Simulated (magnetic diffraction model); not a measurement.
# Solving a magnetic structure from powder neutron data: TbSb₁₂Os₄

Space group Im-3 (no. 204), a = 9.3790 Å.

| site | atom | x | y | z |
| --- | --- | --- | --- | --- |
| 8c | Os | 1/4 | 1/4 | 1/4 |
| 2a | Tb | 0 | 0 | 0 |
| 24g | Sb | 0.3418 | 0.1609 | 0 |

This is a made-up structure (elements placed in a structure type, unrelaxed), so the numbers test the method and describe no known phase.

Only Tb is taken to order (form factors of Tb3+); orders and moment sizes are assumed, and not adapted to the symmetry. Radiation: neutrons of λ = 2.41 Å, 5° to 70°; isotropic B of 0.18 Å² (Os), 0.15 Å² (Tb) and 0.17 Å² (Sb). Simulated constant-wavelength pattern: nuclear and magnetic terms add, the magnetic one as |2.695 fm × Σ f S⊥ exp(2πi Q·r) exp(−B s²)|², summed over all Q at one angle with the factor 1/(sin²θ cos θ). For collinear order S is the moment m, which repeats by lattice and centring translations R with the sign exp(−2πi k·R). Free-ion form factors, Sears's scattering lengths of 1992, no absorption; a label names one of the reflections at its angle. The strongest nuclear line in the range is 100, and lines under 0.2 are left out.

Above the ordering temperature:

```
2θ (°)    index      I
 29.78  (2 0 0)   39.3
 36.69  (2 1 1)    0.2
 42.62  (2 2 0)   50.0
 47.94  (3 1 0)  100.0
 52.85  (2 2 2)   10.2
 57.47  (3 2 1)   54.9
 61.85  (4 0 0)   20.6
 66.06  (3 3 0)    4.2
```

Below it (cell unchanged):

| 2θ (°) | I |
| --- | --- |
| 20.94 | 18.2 |
| 29.78 | 43.7 |
| 36.69 | 11.3 |
| 42.62 | 54.0 |
| 47.94 | 106.2 |
| 52.85 | 11.9 |
| 57.47 | 63.1 |
| 61.85 | 21.4 |
| 66.06 | 8.7 |

**Question.** Find the propagation vector, then choose among these models:
A. collinear moments along [101], 5.1 μB on Tb
B. collinear moments along [110], 5.1 μB on Tb
C. collinear moments along [111], 5.1 μB on Tb

No line moves, and magnetic intensity falls on nuclear lines such as the one at 20.94°, so the magnetic cell equals the chemical primitive cell: k = 0.

Magnetic intensity, observed (below minus above) and for each model:

| 2θ (°) | index | observed | A | B | C |
| --- | --- | --- | --- | --- | --- |
| 20.94 | (1 1 0) | 18.1 | 18.1 | 18.1 | 18.1 |
| 36.69 | (2 1 1) | 11.1 | 11.1 | 11.1 | 11.1 |
| 42.62 | (2 2 0) | 4.0 | 4.0 | 4.0 | 4.0 |
| 47.94 | (3 1 0) | 6.2 | 6.2 | 6.2 | 6.2 |
| 52.85 | (2 2 2) | 1.6 | 1.6 | 1.6 | 1.6 |
| 57.47 | (3 2 1) | 8.2 | 8.2 | 8.2 | 8.2 |
| 61.85 | (4 0 0) | 0.9 | 0.9 | 0.9 | 0.9 |
| 66.06 | (4 1 1) | 4.5 | 4.5 | 4.5 | 4.5 |

Models A, B and C match alike on every line, so these data can't choose among them (such ties are often domains of one structure): a powder sees only the angle between collinear moments and the unique axis of a uniaxial spin configuration, and no direction at all where the configuration is cubic.

The structure used: k = (0 0 0), collinear moments along [110], 5.1 μB on Tb.

[Logs are printed without paths, hosts, clocks, repeated set-up lines and the standing remarks that a program may print on its own settings, such as how far it seeks lower states.]
